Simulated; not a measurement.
# 1T-HfO2 on Mg(0001): work function and capacitance, part 3 of 5

Wanted: Δφ, ε and EOT of 1T-HfO2 on Mg(0001).

Plane-wave DFT, PBE, built-in PAW (the session's first sound run).

So far, work function, upper face (eV): step 2 (the bare metal) 3.78; step 3 (7 atoms, units 1) 3.39.

## Step 7: Film on the metal, relaxed, 10 atoms, units 2

This step: plane-wave DFT, PBE, built-in PAW.

System of this step: 2 units of 1T-HfO2 on Mg(0001). The cell holds 10 atoms: 4 Mg, 4 O and 2 Hf. Its edges and angles: a = 3.240 Å, b = 3.240 Å, c = 36.799 Å, α = 90.0°, β = 90.0°, γ = 120.0°. Regions: metal, 4 atoms (4 Mg); film, 6 atoms (4 O and 2 Hf). Vacuum lies along c.

The next thickness, treated alike, to see whether the work function has settled and what the added layers screen.

The input, input.yaml:

```yaml
crystal:
  lattice:
    - [3.24, 0.0, 0.0]
    - [-1.62, 2.8059223083, 0.0]
    - [0.0, 0.0, 36.7987652533]
  atoms:
    - { symbol: Mg, position: [0.33333333, 0.66666667, 0.2445734235] }
    - { symbol: Mg, position: [0.0, 0.0, 0.3148799809] }
    - { symbol: Mg, position: [0.33333333, 0.66666667, 0.3851865383] }
    - { symbol: Mg, position: [0.0, 0.0, 0.4554930957] }
    - { symbol: O, position: [0.0, 0.0, 0.5397350527] }
    - { symbol: Hf, position: [0.33333333, 0.66666667, 0.5739561856] }
    - { symbol: O, position: [0.66666666, 0.33333334, 0.6081773185] }
    - { symbol: O, position: [0.0, 0.0, 0.6869843106] }
    - { symbol: Hf, position: [0.33333333, 0.66666667, 0.7212054435] }
    - { symbol: O, position: [0.66666666, 0.33333334, 0.7554265765] }
kpoints:
  mp_grid: { grid: [12, 12, 1] }
hamiltonian:
  xc: pbe
scf:
  occupations: { method: fermi_dirac, width: 0.1 }
  convergence: { dr2_threshold: 1.0e-09 }
efield:
  axis: 3
  dipole_correction: true
  ramp_position: 0.97
  ramp_width: 0.06
relax:
  f_tol: 0.01
  max_steps: 90
  constraints: [{ sites: [0, 1] }]
output:
  dos: { projected: true, e_range: [-8, 6] }
  bader: true
  write_potential: true
  write_density: true
  volumetric_format: npy
  elf: true
```

On the command line:

```sh
$ dft run input.yaml --threads 4 --pin off --max-ram 6144MiB --backend cpu --events-out ev --progress --plain --runs-dir out
```

Numbers of over 12 decimals in the logs are rounded to 6 here.

The program printed:

```text
[...]
Crystal: 10 atoms, lattice volume = 334.545 Å³
Basis set: ecut = 420 eV, 6687 PW (Γ), exchange–correlation on 48×48×500 points (8 copies of the dense FFT grid, shifted against one another)
Bands: 70, of which v1, the nominal top of the filled ones, is band 58 counted from 1 (57 counted from 0)
Symmetry: 6 space group operations
[...]
k-points: 19 of 144 (time reversal used)
[...]
SCF iter   1: F=—  HF=-41414.396714 eV  |F-HF|=—  |Δ(HF+E_count)|=         —  Δρ=2.89e-3  dr2=1.23e0  ethr=1.77e-3  p=-0.185 e·Å  D=-9.98e-2 V/Å  ΔV_dip=3.67 eV  dr2_dipole=7.37e-1  V_vac-E_F(+/−)=7.33/3.66 eV  ⟨swp⟩=10.2  Hψ=6397  notcnv=0  defer=11
[...]
SCF iter  31: F=-41414.282086 eV  HF=-41414.282086 eV  |F-HF|=1.53e-10  |Δ(HF+E_count)|=  1.02e-10  Δρ=1.39e-7  dr2=4.00e-10  ethr=1.00e-12  p=-0.108 e·Å  D=-5.85e-2 V/Å  ΔV_dip=2.15 eV  dr2_dipole=1.70e-10  V_vac-E_F(+/−)=5.91/3.76 eV  ⟨swp⟩=8.8  Hψ=8198  notcnv=0
SCF 1 converged in 31 iterations: F = -41414.282086 eV  dr2 = 4.00e-10
[...]
relax step   1: F+E_penalty+E_count = -41414.28208618 eV  Δ(F+E_penalty+E_count) = +0.000e0 eV  max|allowed force component| = 4.047e0 eV/Å  Δτ_max = 0.0000 Å  (31 SCF iters, accepted)
[...]
SCF iter  21: F=-41416.271463 eV  HF=-41416.271463 eV  |F-HF|=2.18e-11  |Δ(HF+E_count)|=   5.44e-9  Δρ=1.31e-7  dr2=8.80e-11  ethr=1.00e-12  p=-0.024 e·Å  D=-1.27e-2 V/Å  ΔV_dip=0.47 eV  dr2_dipole=4.33e-12  V_vac-E_F(+/−)=4.24/3.77 eV  ⟨swp⟩=7.8  Hψ=8919  notcnv=0
SCF 2 converged in 21 iterations: F = -41416.271463 eV  dr2 = 8.80e-11
[...]
relax step   2: F+E_penalty+E_count = -41416.27146255 eV  Δ(F+E_penalty+E_count) = -1.989e0 eV  max|allowed force component| = 1.768e0 eV/Å  Δτ_max = 0.1950 Å  (21 SCF iters, accepted)
[...]
SCF iter  14: F=-41416.595103 eV  HF=-41416.595103 eV  |F-HF|=8.00e-11  |Δ(HF+E_count)|=  7.57e-10  Δρ=3.70e-7  dr2=6.67e-10  ethr=1.00e-12  p=0.016 e·Å  D=8.72e-3 V/Å  ΔV_dip=-0.32 eV  dr2_dipole=7.26e-11  V_vac-E_F(+/−)=3.46/3.78 eV  ⟨swp⟩=8.2  Hψ=8003  notcnv=0
SCF 3 converged in 14 iterations: F = -41416.595103 eV  dr2 = 6.67e-10
relax step   3: F+E_penalty+E_count = -41416.59510293 eV  Δ(F+E_penalty+E_count) = -3.236e-1 eV  max|allowed force component| = 2.721e-1 eV/Å  Δτ_max = 0.1286 Å  (14 SCF iters, accepted)
[... from here on, the SCF cycles and remarks between the steps are left out ...]
relax step   4: F+E_penalty+E_count = -41416.59997104 eV  Δ(F+E_penalty+E_count) = -4.868e-3 eV  max|allowed force component| = 5.139e-2 eV/Å  Δτ_max = 0.0564 Å  (12 SCF iters, accepted)
relax step   5: F+E_penalty+E_count = -41416.60077980 eV  Δ(F+E_penalty+E_count) = -8.088e-4 eV  max|allowed force component| = 2.732e-2 eV/Å  Δτ_max = 0.0532 Å  (12 SCF iters, accepted)
relax step   6: F+E_penalty+E_count = -41416.60264654 eV  Δ(F+E_penalty+E_count) = -1.867e-3 eV  max|allowed force component| = 1.173e-1 eV/Å  Δτ_max = 0.1549 Å  (13 SCF iters, accepted)
relax step   7: F+E_penalty+E_count = -41416.60752909 eV  Δ(F+E_penalty+E_count) = -4.883e-3 eV  max|allowed force component| = 1.262e-1 eV/Å  Δτ_max = 0.1954 Å  (13 SCF iters, accepted)
relax step   8: F+E_penalty+E_count = -41416.61867649 eV  Δ(F+E_penalty+E_count) = -1.115e-2 eV  max|allowed force component| = 1.596e-1 eV/Å  Δτ_max = 0.1948 Å  (12 SCF iters, accepted)
relax step   9: F+E_penalty+E_count = -41416.63721285 eV  Δ(F+E_penalty+E_count) = -1.854e-2 eV  max|allowed force component| = 2.102e-1 eV/Å  Δτ_max = 0.1948 Å  (12 SCF iters, accepted)
relax step  10: F+E_penalty+E_count = -41416.64867131 eV  Δ(F+E_penalty+E_count) = -1.146e-2 eV  max|allowed force component| = 1.938e-1 eV/Å  Δτ_max = 0.1949 Å  (12 SCF iters, accepted)
relax step  11: F+E_penalty+E_count = -41416.65313029 eV  Δ(F+E_penalty+E_count) = -4.459e-3 eV  max|allowed force component| = 5.145e-2 eV/Å  Δτ_max = 0.0523 Å  (11 SCF iters, accepted)
relax step  12: F+E_penalty+E_count = -41416.65470845 eV  Δ(F+E_penalty+E_count) = -1.578e-3 eV  max|allowed force component| = 1.296e-2 eV/Å  Δτ_max = 0.0503 Å  (11 SCF iters, accepted)
relax step  13: F+E_penalty+E_count = -41416.65511388 eV  Δ(F+E_penalty+E_count) = -4.054e-4 eV  max|allowed force component| = 1.688e-2 eV/Å  Δτ_max = 0.0541 Å  (11 SCF iters, accepted)
relax step  14: F+E_penalty+E_count = -41416.65514609 eV  Δ(F+E_penalty+E_count) = -3.221e-5 eV  max|allowed force component| = 5.082e-3 eV/Å  Δτ_max = 0.0077 Å  (9 SCF iters, accepted)
relax step  15: F+E_penalty+E_count = -41416.65517676 eV  Δ(F+E_penalty+E_count) = -3.067e-5 eV  max|allowed force component| = 6.276e-3 eV/Å  Δτ_max = 0.0111 Å  (10 SCF iters, accepted)
relax step  16: F+E_penalty+E_count = -41416.65532925 eV  Δ(F+E_penalty+E_count) = -1.525e-4 eV  max|allowed force component| = 1.671e-2 eV/Å  Δτ_max = 0.0746 Å  (12 SCF iters, accepted)
relax step  17: F+E_penalty+E_count = -41416.65573282 eV  Δ(F+E_penalty+E_count) = -4.036e-4 eV  max|allowed force component| = 3.335e-2 eV/Å  Δτ_max = 0.1951 Å  (11 SCF iters, accepted)
relax step  18: F+E_penalty+E_count = -41416.65634522 eV  Δ(F+E_penalty+E_count) = -6.124e-4 eV  max|allowed force component| = 2.781e-2 eV/Å  Δτ_max = 0.1948 Å  (11 SCF iters, accepted)
relax step  19: F+E_penalty+E_count = -41416.65692657 eV  Δ(F+E_penalty+E_count) = -5.814e-4 eV  max|allowed force component| = 2.390e-2 eV/Å  Δτ_max = 0.1949 Å  (11 SCF iters, accepted)
relax step  20: F+E_penalty+E_count = -41416.65748898 eV  Δ(F+E_penalty+E_count) = -5.624e-4 eV  max|allowed force component| = 1.096e-2 eV/Å  Δτ_max = 0.1945 Å  (12 SCF iters, accepted)
relax step  21: F+E_penalty+E_count = -41416.65772107 eV  Δ(F+E_penalty+E_count) = -2.321e-4 eV  max|allowed force component| = 1.517e-3 eV/Å  Δτ_max = 0.1903 Å  (12 SCF iters, accepted)
relax step  22: F+E_penalty+E_count = -41416.65763027 eV  Δ(F+E_penalty+E_count) = +9.080e-5 eV  max|allowed force component| = 2.225e-2 eV/Å  Δτ_max = 0.0427 Å  (11 SCF iters, rejected (line search))
SCF iter   1: F=—  HF=-41416.660533 eV  |F-HF|=—  |Δ(HF+E_count)|=         —  Δρ=1.92e-3  dr2=1.06e-2  ethr=9.09e-5  p=0.011 e·Å  D=5.88e-3 V/Å  ΔV_dip=-0.22 eV  dr2_dipole=1.84e-4  V_vac-E_F(+/−)=3.50/3.72 eV  ⟨swp⟩=3.3  Hψ=2647  notcnv=0  defer=1
[...]
SCF iter  10: F=-41416.657726 eV  HF=-41416.657726 eV  |F-HF|=1.67e-10  |Δ(HF+E_count)|=   6.71e-9  Δρ=3.10e-7  dr2=7.73e-10  ethr=1.00e-12  p=0.011 e·Å  D=5.89e-3 V/Å  ΔV_dip=-0.22 eV  dr2_dipole=6.43e-11  V_vac-E_F(+/−)=3.50/3.72 eV  ⟨swp⟩=6.7  Hψ=8908  notcnv=0
SCF 23 converged in 10 iterations: F = -41416.657726 eV  dr2 = 7.73e-10
relax step  23: F+E_penalty+E_count = -41416.65772615 eV  Δ(F+E_penalty+E_count) = -5.087e-6 eV  max|allowed force component| = 1.766e-3 eV/Å  Δτ_max = 0.0089 Å  (10 SCF iters, accepted)
[...]
SCF converged after 10 iterations
Free energy (F): -41416.657726 eV
[...]
Internal energy: -41416.548618 eV  (E = F + TS)
E sigma→0 (E₀):  -41416.603172 eV
Entropy (-TS):   -0.109108 eV (-10.911 meV/atom)
Fermi energy:    3.491609 eV
Dipole field:    D = 0.005883 V/Å  (p = 0.010877 e·Å, saw-weighted, corrected)
Work function:   Φ+ = 3.5045 eV   Φ− = 3.7210 eV
[...]
--- Forces (eV/Å), atoms counted from 1 ---
  atom   1  Mg    -0.00000000     0.00000000    -0.02977934
  atom   2  Mg     0.00000000    -0.00000000     0.03036603
  atom   3  Mg    -0.00000000     0.00000000    -0.00015559
  atom   4  Mg     0.00000000    -0.00000000    -0.00004146
  atom   5  O      0.00000000    -0.00000000    -0.00019269
  atom   6  Hf    -0.00000000     0.00000000    -0.00101226
  atom   7  O     -0.00000000     0.00000000     0.00093088
  atom   8  O      0.00000000    -0.00000000    -0.00161257
  atom   9  Hf    -0.00000000     0.00000000    -0.00025013
  atom  10  O     -0.00000000     0.00000000     0.00176614
  max |Σ_I F_I| component: 1.90e-5 eV/Å
--- Band table (eV; the first three rows and the last of 19) ---
  k-point 0: bands = [... 54 lower, -1.0864, -1.0864, -0.6455, 1.1991, 2.9947, 4.1432, 4.1432, 4.2806, ... 8 higher]
  k-point 1: bands = [... 54 lower, -1.3037, -1.1886, -0.5199, 1.3283, 3.1326, 4.0956, 4.2676, 4.3026, ... 8 higher]
  k-point 2: bands = [... 54 lower, -1.4309, -1.1136, -0.1649, 1.6932, 3.4670, 4.0114, 4.2032, 4.7141, ... 8 higher]
  k-point 18: bands = [... 54 lower, 3.0654, 3.1097, 3.1214, 3.4750, 3.8074, 3.8232, 4.2075, 4.3545, ... 8 higher]
--- Relaxed structure (23 steps of the walk, 22 accepted, 0 SCFs on fresh bases) ---
  F+E_penalty+E_count = -41416.65772615 eV   max|allowed force component| = 1.766e-3 eV/Å
  atoms:
    - { symbol: Mg, position: [0.333333, 0.666667, 0.244573] }
    - { symbol: Mg, position: [-1.4802973606523377e-17, 3.700743194835692e-18, 0.314880] }
    - { symbol: Mg, position: [0.333333, 0.666667, 0.384885] }
    - { symbol: Mg, position: [-1.6382334158005017e-17, 3.700743194835714e-18, 0.454742] }
    - { symbol: O, position: [-6.728629656209404e-17, 3.700743194835679e-18, 0.514762] }
    - { symbol: Hf, position: [0.333333, 0.666667, 0.543101] }
    - { symbol: O, position: [0.666667, 0.333333, 0.569244] }
    - { symbol: O, position: [-5.149733162401049e-17, 3.700743194837265e-18, 0.669524] }
    - { symbol: Hf, position: [0.333333, 0.666667, 0.696076] }
    - { symbol: O, position: [0.666667, 0.333333, 0.722572] }
--- Bader charges: 10 sites ---
  site symbol  charge [e]  shift [e]
     0     Mg      0.0283     0.0000
     1     Mg      0.0052     0.0000
     2     Mg      0.0360     0.0000
     3     Mg      0.2088     0.0004
     4      O     -1.4720     0.0027
     5     Hf      2.4998     0.0053
     6      O     -1.3031     0.0030
     7      O     -1.3011     0.0028
     8     Hf      2.5981     0.0056
     9      O     -1.3000     0.0028
  estimated error of the sums over rays = 6.6e-4 e
```

Elapsed: 4.2 min, on 4 threads of Arm Neoverse V2, shared host; peak memory 1.1 GiB; 16 min of CPU time.

Step by step (22 of 23):

```csv
step,energy less that of the first step (eV),largest force component (eV/Å)
1,0.0000,4.0470
2,-1.9894,1.7684
3,-2.3130,0.2721
4,-2.3179,0.0514
5,-2.3187,0.0273
6,-2.3206,0.1173
7,-2.3254,0.1262
8,-2.3366,0.1596
9,-2.3551,0.2102
10,-2.3666,0.1938
11,-2.3710,0.0514
13,-2.3730,0.0169
14,-2.3731,0.0051
15,-2.3731,0.0063
16,-2.3732,0.0167
17,-2.3736,0.0333
18,-2.3743,0.0278
19,-2.3748,0.0239
20,-2.3754,0.0110
21,-2.3756,0.0015
22,-2.3755,0.0223
23,-2.3756,0.0018
```

Relaxation step 22 was tried and not accepted.

The run keeps the 6 symmetry operations that it works with, so distortions that break them were not tested.

The atoms that moved most (Å):

```csv
atom,dx,dy,dz,length
O7,0.000,0.000,-1.433,1.433
O10,0.000,0.000,-1.209,1.209
Hf6,0.000,0.000,-1.135,1.135
Hf9,0.000,0.000,-0.925,0.925
O5,0.000,0.000,-0.919,0.919
O8,0.000,0.000,-0.643,0.643
Mg4,0.000,0.000,-0.028,0.028
Mg3,0.000,0.000,-0.011,0.011
```

Numbers from this step:

- energy at zero smearing: -41416.6032 eV
- work function, upper face: 3.504 eV
- dipole along the normal: 0.01088 e·Å
- step between the vacuum levels: -0.2165 eV

The density of states has structure finer than the step of the table below, so its rows give means over 0.25 eV, whole bins alone (the curve runs from -8 to 2 eV). Peaks (eV: height): -6.530: 15.7, -5.820: 12.0, -5.750: 13.4, 0.600: 14.4, 0.770: 11.5, 1.510: 18.6, 1.720: 17.6.

The density of states by energy, zero at the Fermi level; means over each step:

energy (eV), density of states (states/eV a cell) and a bar from the least value:
```
    -7.75        6.8 #################
    -7.50        7.3 ###################
    -7.25        8.2 ######################
    -7.00        7.5 ###################
    -6.75        2.6 ####
    -6.50        6.4 ################
    -6.25        4.5 ##########
    -6.00        3.9 ########
    -5.75       10.9 ##############################
    -5.50        7.8 ####################
    -5.25        6.9 ##################
    -5.00        5.6 ##############
    -4.75        5.1 ############
    -4.50        4.0 #########
    -4.25        1.3 
    -4.00        1.4 #
    -3.75        1.2 
    -3.50        1.2 
    -3.25        1.2 
    -3.00        1.2 
    -2.75        1.2 
    -2.50        1.3 
    -2.25        1.6 #
    -2.00        1.7 ##
    -1.75        2.0 ##
    -1.50        1.5 #
    -1.25        1.5 #
    -1.00        1.9 ##
    -0.75        1.8 ##
    -0.50        1.8 ##
    -0.25        2.1 ###
     0.00        2.5 ####
     0.25        3.8 ########
     0.50        6.2 ################
     0.75        9.1 #########################
     1.00        6.1 ###############
     1.25        4.8 ###########
     1.50        8.1 #####################
     1.75        8.5 #######################
```

Projected DOS per atom over height of the atomic layer and energy from the Fermi level. Layers: Mg Mg Mg Mg O Hf O O Hf O from below.

Values in states/eV, 22 rows by 10 columns, each cell a mean:
```
0.09 0.09 0.10 0.08 0.16 1.71 0.19 0.32 2.54 0.32
0.11 0.10 0.15 0.13 0.21 2.10 0.28 0.13 1.22 0.12
0.22 0.18 0.16 0.21 0.13 1.35 0.12 0.26 2.90 0.26
0.14 0.09 0.07 0.11 0.22 2.20 0.23 0.10 0.74 0.10
0.16 0.12 0.13 0.12 0.06 0.55 0.07 0.00 0.00 0.00
0.14 0.19 0.18 0.15 0.03 0.14 0.02 0.00 0.00 0.00
0.25 0.23 0.24 0.22 0.02 0.05 0.01 0.00 0.00 0.00
0.26 0.23 0.22 0.25 0.02 0.02 0.00 0.00 0.00 0.00
0.37 0.33 0.32 0.35 0.03 0.02 0.01 0.00 0.00 0.00
0.32 0.29 0.28 0.28 0.03 0.01 0.00 0.00 0.00 0.00
0.30 0.25 0.22 0.25 0.02 0.00 0.00 0.00 0.00 0.00
0.32 0.27 0.24 0.26 0.03 0.00 0.01 0.00 0.00 0.00
0.32 0.28 0.24 0.24 0.04 0.00 0.01 0.00 0.00 0.00
0.23 0.24 0.24 0.15 0.03 0.00 0.01 0.20 0.01 0.20
0.19 0.20 0.26 0.09 0.08 0.01 0.07 1.79 0.09 1.79
0.18 0.18 0.24 0.11 1.34 0.13 1.82 0.78 0.13 0.77
0.12 0.24 0.23 0.08 1.17 0.21 1.58 2.19 0.56 2.19
0.07 0.15 0.08 0.08 0.90 0.31 2.01 1.06 0.40 1.06
0.03 0.13 0.14 0.13 1.26 0.51 1.48 0.57 0.17 0.57
0.00 0.00 0.00 0.03 1.15 0.27 0.43 1.14 0.61 1.14
0.00 0.00 0.00 0.03 1.79 0.88 1.24 1.44 1.03 1.45
0.00 0.00 0.00 0.02 1.29 0.79 0.93 1.16 0.98 1.16
```
Columns: height of the atomic layer (Å) from 9 to 26.6 (not evenly spaced); rows upwards: energy from the Fermi level (eV) from -7.95 to 1.95.

ELF in the ca plane at fractional y = 0.000, with atoms of Mg and O within 0.2 Å of it. It is the smooth field of the valence electrons, not physical close to the nuclei.

Ten even steps from '0' (0.00) to '9' (0.83), each cell a mean:
```
75124441377888751244414997983100000004898797
65312211566656653112102689731112100002689862
55542235553112455432221244211135420000244311
35666666542000356778741000122246641000000012
45655555552001356666531111112236631000012112
56421113565334554211111467411123310001477631
65214421477777752134303899962111000003799985
75134341378888751343414984884100000014896598
```
Columns run along c (16.0 Å, from fractional 0.27 to 0.70 of the cell), rows up along a (3.2 Å). Atoms in or near the plane, at fractional coordinates: Mg at (0.31, 0.00), Mg at (0.45, 0.00), O at (0.51, 0.00), O at (0.67, 0.00).

Valence density in the ca plane at fractional y = 0.000, with atoms of Mg and O within 0.2 Å of it. It is the smooth field of the valence electrons, not physical close to the nuclei.

Ten steps, logarithmic in the rise over the least value, from '0' (0 e/Å³) to '9' (23 e/Å³), each cell a mean:
```
00048851000000000378611366531000000000146652
00012310000000000123200134321110000000023431
00000000000000000000000011122211000000001122
00000000000000000000000000123322100000000123
00000000000000000000000001123221100000000122
00001100000000000011000122221111000000012222
00025631000000000156411245421000000000135542
00159961000000000489721467631000000000157752
```
Columns run along c (16.0 Å, from fractional 0.27 to 0.70 of the cell), rows up along a (3.2 Å). Atoms in or near the plane, at fractional coordinates: Mg at (0.31, 0.00), Mg at (0.45, 0.00), O at (0.51, 0.00), O at (0.67, 0.00).

Electrostatic potential energy in the ca plane at fractional y = 0.000, with atoms of Mg and O within 0.2 Å of it. With pseudopotentials it is smooth inside the atoms' cores, unlike the true potential.

Values in eV, 5 rows by 16 columns, each cell a mean:
```
-34   1   5   5  -5 -37  -2 -26  -5   2   6   7   0 -26   0   4
 -1   4   1   2   3  -1   3   1  -8  -2   6   7   6  -2  -7   2
  4   5  -1   1   5   4   5   1 -13  -4   6   7   5  -4 -13   1
 -7   3   2   3   2  -8   2  -2  -5   0   6   7   6  -4  -4   3
-43   1   5   5  -8 -47  -4 -37  -7   3   6   7  -3 -36   1   4
```
Columns run along c (16.0 Å, from fractional 0.31 to 0.75 of the cell; values clipped at the 3rd and 97th percentile), rows up along a (3.2 Å). Atoms in or near the plane, at fractional coordinates: Mg at (0.31, 0.00), Mg at (0.45, 0.00), O at (0.51, 0.00), O at (0.67, 0.00).

The relaxation took 23 steps and lowered the energy by 2.4 eV; the largest force on the free atoms ends at 0.0018 eV/Å.

The work function is now 3.50 eV, -0.27 eV from the bare metal.

## Step 8: Atoms held, 10 atoms, units 2, field 0.1 V/Å

The input, input.yaml:

```yaml
crystal:
  lattice:
    - [3.24, 0.0, 0.0]
    - [-1.62, 2.8059223083, 0.0]
    - [0.0, 0.0, 36.7987652533]
  atoms:
    - { symbol: Mg, position: [0.3333333333, 0.6666666667, 0.2445734235] }
    - { symbol: Mg, position: [0.0, 0.0, 0.3148799809] }
    - { symbol: Mg, position: [0.3333333333, 0.6666666667, 0.3848850978] }
    - { symbol: Mg, position: [0.0, 0.0, 0.4547415869] }
    - { symbol: O, position: [0.0, 0.0, 0.5147618577] }
    - { symbol: Hf, position: [0.3333333333, 0.6666666667, 0.5431012255] }
    - { symbol: O, position: [0.6666666667, 0.3333333333, 0.5692442806] }
    - { symbol: O, position: [0.0, 0.0, 0.6695239955] }
    - { symbol: Hf, position: [0.3333333333, 0.6666666667, 0.6960760049] }
    - { symbol: O, position: [0.6666666667, 0.3333333333, 0.7225724238] }
kpoints:
  mp_grid: { grid: [12, 12, 1] }
hamiltonian:
  xc: pbe
scf:
  occupations: { method: fermi_dirac, width: 0.1 }
  convergence: { dr2_threshold: 1.0e-10 }
efield:
  axis: 3
  dipole_correction: true
  ramp_position: 0.97
  ramp_width: 0.06
  amplitude: 0.1
output:
  write_potential: true
  write_density: true
  volumetric_format: npy
```

The program printed:

```text
[...]
Crystal: 10 atoms, lattice volume = 334.545 Å³
Basis set: ecut = 420 eV, 6687 PW (Γ)
Bands: 70, of which v1, the nominal top of the filled ones, is band 58 counted from 1 (57 counted from 0)
Symmetry: 6 space group operations
[...]
k-points: 19 of 144 (time reversal used)
[...]
k-point 0: bands = [... 54 lower, -1.0514, -1.0514, -0.7640, 1.0770, 2.8700, 4.0265, 4.0265, 4.3135, ... 8 higher]
  k-point 1: bands = [... 54 lower, -1.2693, -1.1537, -0.6385, 1.2061, 3.0076, 3.9796, 4.1859, 4.3000, ... 8 higher]
  k-point 2: bands = [... 54 lower, -1.3960, -1.0787, -0.2838, 1.5709, 3.3425, 3.8955, 4.2359, 4.5974, ... 8 higher]
  k-point 18: bands = [... 54 lower, 2.9479, 2.9921, 3.0038, 3.3582, 3.6891, 3.7052, 4.1909, 4.2899, ... 8 higher]
[key lines of the parts left out:]
SCF converged after 18 iterations
Free energy (F): -41416.663774 eV
Fermi energy:    3.373510 eV
Dipole field:    D = 0.056439 V/Å  (p = 0.104345 e·Å, saw-weighted, corrected)
```

Elapsed: 19 s, on 4 threads; peak memory 1 GiB.

The dipole is 0.104 e·Å.

(Continued in part 4 of 5.)

[Logs are printed without paths, hosts, clocks, repeated set-up lines and the standing remarks that a program may print on its own settings, such as how far it seeks lower states.]

[Hosts, paths, dates, database ids (printed as entryN), source tags and the programs' standing remarks are cut or masked in the printed files.]

[Maps of the electrostatic potential energy from the program leave out the sawtooth potential of an applied field or a dipole correction, so their vacuum need not be flat; planar profiles and work functions include it.]
